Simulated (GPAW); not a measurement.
**Work function of HfGe2As4 monolayer at several levels**

How far do functional and basis move the work function of HfGe2As4 monolayer?

Method: GPAW, PAW setups; layer in a repeated cell with vacuum, relaxation of atoms and in-plane cell, in the first sound run; inputs show where later runs differ, in GPAW 26.7.0.

### Step 1. The starting structure

The cell holds 7 atoms: 4 As, 2 Ge and 1 Hf. Cell: a = 3.730 Å, b = 3.730 Å, c = 25.770 Å, α = 90.0°, β = 90.0°, γ = 120.0°. Vacuum lies along c.

### Step 2. Relaxation

Forces are removed first; all later runs use this geometry.

The input, run.py:

```python
import json
import numpy as np
from ase import Atoms
from ase.filters import FrechetCellFilter
from ase.optimize import BFGS
from gpaw import GPAW, PW

slab = Atoms(
    ['As', 'Ge', 'As', 'Hf', 'As', 'Ge', 'As'],
    positions=[
        [0.00000, 0.00000, 8.00000],
        [-0.00000, 2.15352, 8.86300],
        [-0.00000, 2.15352, 11.18300],
        [0.00000, 0.00000, 12.88517],
        [-0.00000, 2.15352, 14.58734],
        [-0.00000, 2.15352, 16.90734],
        [0.00000, 0.00000, 17.77034]],
    cell=[[3.73, 0.0, 0.0], [-1.865, 3.23027, 0.0], [0.0, 0.0, 25.7703]],
    pbc=[True, True, True])

slab.calc = GPAW(mode=PW(600), xc='PBE', kpts={'size': (9, 9, 1), 'gamma': True},
                 occupations={'name': 'fermi-dirac', 'width': 0.05}, nbands='200%',
                 convergence={'density': 1e-05}, maxiter=200,
                 symmetry={'tolerance': 1e-3}, txt='slab.txt')
result = {}
# The in-plane cell is free; stress needs a cell that repeats along all three vectors
path = []
opt = BFGS(FrechetCellFilter(slab, mask=[1, 1, 0, 0, 0, 1]), maxstep=0.2)
opt.attach(lambda: path.append((slab.get_potential_energy(), slab.positions.tolist(), slab.get_forces().tolist())))
result['relaxed'] = bool(opt.run(fmax=0.02, steps=45))
result['path'] = path
result['cell'] = slab.cell.tolist()
print('in-plane lattice', slab.cell.cellpar().round(4)[[0, 1, 5]])
energy = slab.get_potential_energy()
fermi = slab.calc.get_fermi_level()
v = slab.calc.get_electrostatic_potential().mean((0, 1)) - fermi
n = slab.calc.get_pseudo_density().mean((0, 1))
L = slab.cell[2, 2]
z = np.arange(len(v)) * L / len(v)
low, high = slab.positions[:, 2].min(), slab.positions[:, 2].max()
below, above = np.interp([low - 5.8, high + 5.8], z, v)
slopes = [np.interp(x, z, np.gradient(v, z)) for x in (low - 5.8, high + 5.8)]
eps = np.array([[slab.calc.get_eigenvalues(k, s) for k in range(len(slab.calc.get_ibz_k_points()))]
                for s in range(slab.calc.get_number_of_spins())]) - fermi
top, bottom = eps[eps < 0].max(), eps[eps > 0].min()
dipole = slab.get_dipole_moment()[2]
print(f'energy {energy:.4f} eV, Fermi level {fermi:.4f} eV, dipole {dipole:.5f} e A')
print(f'potential 5.8 A off the faces, from the Fermi level: lower {below:.4f} eV, upper {above:.4f} eV')
print(f'slope of the potential there: lower {slopes[0]:.5f}, upper {slopes[1]:.5f} eV/A')
print(f'nearest levels on the mesh: {top:.4f} and {bottom:.4f} eV')
print('magnetic moment', round(slab.get_magnetic_moment(), 3))
result.update(energy=energy, fermi=fermi, dipole=dipole, below=below, above=above, slopes=slopes, edges=[top, bottom],
              z=z.tolist(), v=v.tolist(), n=n.tolist(), positions=slab.positions.tolist(),
              forces=slab.get_forces(apply_constraint=False).tolist(), moments=slab.get_magnetic_moments().tolist())
json.dump(result, open('result.json', 'w'))
```

On the command line:

```console
OMP_NUM_THREADS=1 OPENBLAS_NUM_THREADS=1 python run.py
```

Log:

```text
Step          Energy          fmax
BFGS:    0      -35.244562        3.002144
BFGS:    1      -35.727264        2.395598
BFGS:    2      -36.525640        0.702733
BFGS:    3      -36.546884        0.538153
BFGS:    4      -36.589229        0.497154
BFGS:    5      -36.618090        0.393308
BFGS:    6      -36.643932        0.325597
BFGS:    7      -36.654128        0.236923
BFGS:    8      -36.658428        0.102848
BFGS:    9      -36.659416        0.052137
BFGS:   10      -36.659580        0.038456
BFGS:   11      -36.659685        0.031355
BFGS:   12      -36.659900        0.041212
BFGS:   13      -36.660260        0.043916
BFGS:   14      -36.660641        0.030836
BFGS:   15      -36.660837        0.013982
in-plane lattice [  3.8736   3.8736 120.    ]
energy -36.6572 eV, Fermi level 0.2799 eV, dipole 0.00231 e A
potential 5.8 A off the faces, from the Fermi level: lower 4.9999 eV, upper 4.9979 eV
slope of the potential there: lower 0.00036, upper 0.00065 eV/A
nearest levels on the mesh: -0.1672 and 0.0362 eV
magnetic moment 0.0
```

It took 19 min on 1 thread of AMD EPYC 7B13 (Zen 3), shared host; peak memory 0.84 GiB.

This step gave:

```yaml
dipole_along_the_normal: 0.002312 e·Å
levels_nearest_the_fermi_level_on_the_mesh: -0.1672, 0.03615 eV from the Fermi level
```

The electrostatic potential energy of an electron (without an applied field's), less the Fermi level, planar mean oscillates, so the rows of the table below give means over windows of 1.84 Å about each position, cut where the curve ends. Its maxima inside the range that stand out by 2 % of the span (Å: eV): 8.3: -8.65, 10.2: 2.61, 12.0: -5.02, 13.8: -5.03, 15.6: 2.61, 17.4: -8.66. Its minima: 7.8: -12.4, 8.9: -12.0, 11.4: -10.8, 12.9: -15.2, 14.4: -10.8, 16.9: -12.0, 18.0: -12.5.

Electrostatic potential energy of an electron (without an applied field's), less the Fermi level, planar mean against z; means over each step:

```csv
z (Å),"electrostatic potential energy of an electron (without an applied field's), less the Fermi level, planar mean (eV)"
0.92,5.00
2.76,5.00
4.60,4.99
6.44,2.83
8.28,-10.2
10.12,-0.512
11.96,-9.00
13.80,-9.05
15.64,-0.511
17.48,-10.2
19.32,2.76
21.16,4.98
23.00,5.00
24.84,5.00
```

The pseudo valence density, planar mean oscillates, so the rows of the table below give means over windows of 0.5 Å about each position, cut where the curve ends. Its maxima inside the range that stand out by 2 % of the span (Å: e/Å³): 7.36: 0.231, 8.41: 0.386, 9.29: 0.199, 10.87: 0.222, 12.97: 0.791, 14.90: 0.222, 16.48: 0.199, 17.36: 0.386, 18.41: 0.231. Its minima: 7.71: 0.161, 8.94: 0.0606, 9.99: 0.105, 11.39: 0.164, 14.38: 0.164, 15.78: 0.105, 16.83: 0.0606, 18.06: 0.160.

Pseudo valence density, planar mean against z; means over each step:

```csv
z (Å),"pseudo valence density, planar mean (e/Å³)"
4.0,5.1e-5
4.5,2.0e-4
5.0,7.9e-4
5.5,0.00323
6.0,0.0131
6.5,0.0500
7.0,0.151
7.5,0.201
8.0,0.263
8.5,0.317
9.0,0.119
9.5,0.171
10.0,0.113
10.5,0.150
11.0,0.204
11.5,0.216
12.0,0.342
12.5,0.557
13.0,0.717
13.5,0.420
14.0,0.295
14.5,0.187
15.0,0.196
15.5,0.118
16.0,0.134
16.5,0.162
17.0,0.177
17.5,0.346
18.0,0.199
18.5,0.205
19.0,0.0945
19.5,0.0270
20.0,0.00690
20.5,0.00172
21.0,4.3e-4
21.5,1.1e-4
22.0,2.6e-5
```

The relaxation lowered the energy of the cell by 1.42 eV (energies extrapolated to zero smearing; the optimiser's log prints free energies). The largest force left on a free atom is 0.014 eV/Å.

### Step 3. Plane waves, PBE

With the geometry fixed, the planar mean of the potential gives the vacuum level on each side.

This step: GPAW, PAW setups; slab in vacuum (GPAW 26.7.0).

The cell differs from the one that the last finished run ended in (c 25.770 → 26.202 Å).

Edit run.py of step 2 so:

```diff
@@ -3,4 +3,2 @@
 from ase import Atoms
-from ase.filters import FrechetCellFilter
-from ase.optimize import BFGS
 from gpaw import GPAW, PW
@@ -10,25 +8,18 @@
     positions=[
-        [0.00000, 0.00000, 8.00000],
-        [-0.00000, 2.15352, 8.86300],
-        [-0.00000, 2.15352, 11.18300],
-        [0.00000, 0.00000, 12.88517],
-        [-0.00000, 2.15352, 14.58734],
-        [-0.00000, 2.15352, 16.90734],
-        [0.00000, 0.00000, 17.77034]],
-    cell=[[3.73, 0.0, 0.0], [-1.865, 3.23027, 0.0], [0.0, 0.0, 25.7703]],
-    pbc=[True, True, True])
+        [-0.00000, 0.00000, 8.00000],
+        [0.00000, 2.23644, 9.12063],
+        [0.00000, 2.23644, 11.57682],
+        [0.00000, 0.00000, 13.10079],
+        [0.00000, 2.23644, 14.62477],
+        [0.00000, 2.23644, 17.08095],
+        [-0.00000, -0.00000, 18.20159]],
+    cell=[[3.87361, -0.0, 0.0], [-1.93681, 3.35464, 0.0], [0.0, 0.0, 26.2016]],
+    pbc=[True, True, False])
 
-slab.calc = GPAW(mode=PW(600), xc='PBE', kpts={'size': (9, 9, 1), 'gamma': True},
+slab.calc = GPAW(mode=PW(400), xc='PBE', kpts={'size': (9, 9, 1), 'gamma': True},
                  occupations={'name': 'fermi-dirac', 'width': 0.05}, nbands='200%',
                  convergence={'density': 1e-05}, maxiter=200,
+                 poissonsolver={'dipolelayer': 'xy'},
                  symmetry={'tolerance': 1e-3}, txt='slab.txt')
 result = {}
-# The in-plane cell is free; stress needs a cell that repeats along all three vectors
-path = []
-opt = BFGS(FrechetCellFilter(slab, mask=[1, 1, 0, 0, 0, 1]), maxstep=0.2)
-opt.attach(lambda: path.append((slab.get_potential_energy(), slab.positions.tolist(), slab.get_forces().tolist())))
-result['relaxed'] = bool(opt.run(fmax=0.02, steps=45))
-result['path'] = path
-result['cell'] = slab.cell.tolist()
-print('in-plane lattice', slab.cell.cellpar().round(4)[[0, 1, 5]])
 energy = slab.get_potential_energy()
```

Log:

```text
energy -36.6456 eV, Fermi level 0.1934 eV, dipole 0.00106 e A
potential 5.8 A off the faces, from the Fermi level: lower 4.9961 eV, upper 5.0007 eV
slope of the potential there: lower -0.00016, upper 0.00016 eV/A
nearest levels on the mesh: -0.1672 and 0.0360 eV
magnetic moment 0.0
```

Wall time 51 s (1 thread); peak memory 0.27 GiB.

Numbers from this step:

| Item | Value |
| --- | --- |
| dipole along the normal | 0.001061 e·Å |
| levels nearest the Fermi level on the mesh | -0.1672, 0.03602 eV from the Fermi level |
| upper work function | 5.001 eV |
| lower work function | 4.996 eV |

The electrostatic potential energy of an electron (without an applied field's), less the Fermi level, planar mean oscillates, so the rows of the table below give means over windows of 1.78 Å about each position, cut where the curve ends. Its maxima inside the range that stand out by 2 % of the span (Å: eV): 8.6: -8.62, 10.4: 2.61, 12.3: -5.02, 13.9: -5.02, 15.8: 2.61, 17.6: -8.62. Its minima: 8.1: -12.5, 9.1: -12.0, 11.6: -10.8, 13.1: -15.2, 14.6: -10.8, 17.1: -12.0, 18.1: -12.5.

Electrostatic potential energy of an electron (without an applied field's), less the Fermi level, planar mean against z; means over each step:

z (Å), electrostatic potential energy of an electron (without an applied field's), less the Fermi level, planar mean (eV) and a bar from the least value:
```
     0.89        5.0 ##############################
     2.67        5.0 ##############################
     4.45        5.0 ##############################
     6.23        4.3 #############################
     8.01       -7.7 ####
     9.79       -3.1 #############
    11.57       -5.8 ########
    13.35       -9.8 
    15.13       -3.5 #############
    16.91       -6.4 #######
    18.69       -4.2 ###########
    20.47        4.8 ##############################
    22.25        5.0 ##############################
    24.03        5.0 ##############################
    25.81        5.0 ##############################
```

The pseudo valence density, planar mean oscillates, so the rows of the table below give means over windows of 0.5 Å about each position, cut where the curve ends. Its maxima inside the range that stand out by 2 % of the span (Å: e/Å³): 7.55: 0.230, 8.59: 0.391, 9.64: 0.199, 11.11: 0.225, 13.00: 0.783, 15.09: 0.225, 16.56: 0.199, 17.61: 0.391, 18.66: 0.230. Its minima: 7.97: 0.160, 9.22: 0.0730, 10.27: 0.104, 11.53: 0.157, 14.67: 0.157, 15.93: 0.104, 16.98: 0.0730, 18.24: 0.160.

Pseudo valence density, planar mean against z; means over each step:

z (Å), pseudo valence density, planar mean (e/Å³) and a bar:
```
      4.0      0.000 
      4.5      0.000 
      5.0      0.000 
      5.5      0.002 
      6.0      0.007 
      6.5      0.029 #
      7.0      0.100 ####
      7.5      0.202 ########
      8.0      0.205 #########
      8.5      0.343 ##############
      9.0      0.172 #######
      9.5      0.162 #######
     10.0      0.133 ######
     10.5      0.122 #####
     11.0      0.195 ########
     11.5      0.188 ########
     12.0      0.300 #############
     12.5      0.426 ##################
     13.0      0.718 ##############################
     13.5      0.545 #######################
     14.0      0.343 ##############
     14.5      0.215 #########
     15.0      0.202 ########
     15.5      0.148 ######
     16.0      0.114 #####
     16.5      0.172 #######
     17.0      0.125 #####
     17.5      0.314 #############
     18.0      0.260 ###########
     18.5      0.200 ########
     19.0      0.148 ######
     19.5      0.048 ##
     20.0      0.013 #
     20.5      0.003 
     21.0      0.001 
     21.5      0.000 
     22.0      0.000
```

The potential is flat to 1.6e-4 eV/Å where it is read, so the vacuum is wide enough.

### Step 4. OptPBE vdW: xc = "optPBE-vdW"

The same geometry under optPBE-vdW, to see how far the functional moves the levels against the vacuum (the van der Waals functionals take revPBE setups).

Edit run.py of step 3 so:

```diff
@@ -18,3 +18,3 @@
 
-slab.calc = GPAW(mode=PW(400), xc='PBE', kpts={'size': (9, 9, 1), 'gamma': True},
+slab.calc = GPAW(mode=PW(400), xc='optPBE-vdW', kpts={'size': (9, 9, 1), 'gamma': True},
                  occupations={'name': 'fermi-dirac', 'width': 0.05}, nbands='200%',
```

Log:

```text
energy -122.8236 eV, Fermi level 0.0945 eV, dipole 0.00106 e A
potential 5.8 A off the faces, from the Fermi level: lower 5.1879 eV, upper 5.1925 eV
slope of the potential there: lower -0.00017, upper 0.00017 eV/A
nearest levels on the mesh: -0.0046 and 0.0771 eV
magnetic moment 0.0
```

Wall time 65 s (1 thread); peak memory 0.47 GiB.

Numbers from this step:

```yaml
dipole_along_the_normal: 0.001057 e·Å
levels_nearest_the_fermi_level_on_the_mesh: -0.004564, 0.07706 eV from the Fermi level
upper_work_function: 5.193 eV
lower_work_function: 5.188 eV
```

The electrostatic potential energy of an electron (without an applied field's), less the Fermi level, planar mean oscillates, so the rows of the table below give means over windows of 1.78 Å about each position, cut where the curve ends. Its maxima inside the range that stand out by 2 % of the span (Å: eV): 8.6: -8.60, 10.4: 2.59, 12.3: -5.03, 13.9: -5.03, 15.8: 2.59, 17.6: -8.60. Its minima: 8.1: -12.5, 9.1: -11.9, 11.6: -10.8, 13.1: -15.3, 14.6: -10.8, 17.1: -11.9, 18.1: -12.5.

The electrostatic potential energy of an electron (without an applied field's), less the Fermi level, planar mean by z; means over each step:

```csv
z (Å),"electrostatic potential energy of an electron (without an applied field's), less the Fermi level, planar mean (eV)"
0.89,5.19
2.67,5.19
4.45,5.18
6.23,4.47
8.01,-7.70
9.79,-3.15
11.57,-5.79
13.35,-9.78
15.13,-3.54
16.91,-6.42
18.69,-4.16
20.47,5.00
22.25,5.19
24.03,5.19
25.81,5.19
```

The pseudo valence density, planar mean oscillates, so the rows of the table below give means over windows of 0.5 Å about each position, cut where the curve ends. Its maxima inside the range that stand out by 2 % of the span (Å: e/Å³): 7.55: 0.229, 8.59: 0.391, 9.64: 0.199, 11.11: 0.225, 13.00: 0.781, 15.09: 0.225, 16.56: 0.199, 17.61: 0.391, 18.66: 0.229. Its minima: 7.97: 0.159, 9.22: 0.0735, 10.27: 0.103, 11.53: 0.158, 14.67: 0.158, 15.93: 0.103, 16.98: 0.0735, 18.24: 0.159.

The pseudo valence density, planar mean by z; means over each step:

```csv
z (Å),"pseudo valence density, planar mean (e/Å³)"
4.0,3.9e-5
4.5,1.5e-4
5.0,5.4e-4
5.5,0.00208
6.0,0.00754
6.5,0.0291
7.0,0.100
7.5,0.201
8.0,0.204
8.5,0.343
9.0,0.173
9.5,0.162
10.0,0.132
10.5,0.121
11.0,0.195
11.5,0.189
12.0,0.300
12.5,0.426
13.0,0.717
13.5,0.545
14.0,0.343
14.5,0.216
15.0,0.202
15.5,0.148
16.0,0.113
16.5,0.172
17.0,0.126
17.5,0.314
18.0,0.260
18.5,0.199
19.0,0.148
19.5,0.0486
20.0,0.0130
20.5,0.00353
21.0,9.0e-4
21.5,2.6e-4
22.0,6.8e-5
```

Force by atom:

```csv
atom,x (eV/Å),y (eV/Å),z (eV/Å),size
As1,0.000,0.000,-0.177,0.177
Ge2,0.000,0.000,0.049,0.049
As3,0.000,0.000,-0.066,0.066
Hf4,0.000,0.000,0.000,0.000
As5,0.000,0.000,0.066,0.066
Ge6,0.000,0.000,-0.049,0.049
As7,0.000,0.000,0.177,0.177
```

The upper face's work function is 5.193 eV, against 5.001 eV in the first plane-wave PBE run at this geometry.

### Step 5. Self-consistent run: xc = "RPBE"

The same geometry under RPBE, to see how far the functional moves the levels against the vacuum.

Edit run.py of step 4 so:

```diff
@@ -18,3 +18,3 @@
 
-slab.calc = GPAW(mode=PW(400), xc='optPBE-vdW', kpts={'size': (9, 9, 1), 'gamma': True},
+slab.calc = GPAW(mode=PW(400), xc='RPBE', kpts={'size': (9, 9, 1), 'gamma': True},
                  occupations={'name': 'fermi-dirac', 'width': 0.05}, nbands='200%',
```

Log:

```text
energy -34.3277 eV, Fermi level 0.3141 eV, dipole 0.00106 e A
potential 5.8 A off the faces, from the Fermi level: lower 4.8877 eV, upper 4.8924 eV
slope of the potential there: lower -0.00016, upper 0.00016 eV/A
nearest levels on the mesh: -0.1966 and 0.0065 eV
magnetic moment 0.0
```

Run time: 50 s. Hardware: 1 thread; peak memory 0.27 GiB.

This step gave:

```
dipole along the normal                    : 0.001056 e·Å
levels nearest the Fermi level on the mesh : -0.1966, 0.006491 eV from the Fermi level
upper work function                        : 4.892 eV
lower work function                        : 4.888 eV
```

The upper face's work function is 4.892 eV, against 5.001 eV in the first plane-wave PBE run at this geometry.

### Step 6. Self-consistent run: xc = "vdW-DF2"

The same geometry under vdW-DF2, to see how far the functional moves the levels against the vacuum (the van der Waals functionals take revPBE setups).

Edit run.py of step 5 so:

```diff
@@ -18,3 +18,3 @@
 
-slab.calc = GPAW(mode=PW(400), xc='RPBE', kpts={'size': (9, 9, 1), 'gamma': True},
+slab.calc = GPAW(mode=PW(400), xc='vdW-DF2', kpts={'size': (9, 9, 1), 'gamma': True},
                  occupations={'name': 'fermi-dirac', 'width': 0.05}, nbands='200%',
```

Log:

```text
energy -562.1643 eV, Fermi level 0.0788 eV, dipole 0.00106 e A
potential 5.8 A off the faces, from the Fermi level: lower 5.3181 eV, upper 5.3228 eV
slope of the potential there: lower -0.00179, upper 0.00179 eV/A
nearest levels on the mesh: -0.0409 and 0.1041 eV
magnetic moment 0.0
```

Run time: 3.6 min. Hardware: 1 thread; peak memory 0.48 GiB.

This step gave:

```yaml
levels_nearest_the_fermi_level_on_the_mesh: -0.04093, 0.1041 eV from the Fermi level
upper_work_function: 5.323 eV
lower_work_function: 5.318 eV
```

The upper face's work function is 5.323 eV, against 5.001 eV in the first plane-wave PBE run at this geometry.

### Step 7. Self-consistent run: xc = "LDA"

The same geometry under LDA, to see how far the functional moves the levels against the vacuum.

Edit run.py of step 6 so:

```diff
@@ -18,3 +18,3 @@
 
-slab.calc = GPAW(mode=PW(400), xc='vdW-DF2', kpts={'size': (9, 9, 1), 'gamma': True},
+slab.calc = GPAW(mode=PW(400), xc='LDA', kpts={'size': (9, 9, 1), 'gamma': True},
                  occupations={'name': 'fermi-dirac', 'width': 0.05}, nbands='200%',
```

Log:

```text
energy -41.1682 eV, Fermi level -0.1165 eV, dipole 0.00107 e A
potential 5.8 A off the faces, from the Fermi level: lower 5.2645 eV, upper 5.2692 eV
slope of the potential there: lower -0.00016, upper 0.00016 eV/A
nearest levels on the mesh: -0.1190 and 0.0247 eV
magnetic moment 0.0
```

Wall time 50 s (1 thread); peak memory 0.27 GiB.

This step gave:

```yaml
dipole_along_the_normal: 0.001074 e·Å
levels_nearest_the_fermi_level_on_the_mesh: -0.1190, 0.02475 eV from the Fermi level
upper_work_function: 5.269 eV
lower_work_function: 5.264 eV
```

The upper face's work function is 5.269 eV, against 5.001 eV in the first plane-wave PBE run at this geometry.

(Continued in part 2 of 2.)

[Logs are printed without paths, hosts, clocks, repeated set-up lines and the standing remarks that a program may print on its own settings, such as how far it seeks lower states.]

[Hosts, paths, dates, database ids (printed as entryN), source tags and the programs' standing remarks are cut or masked in the printed files.]
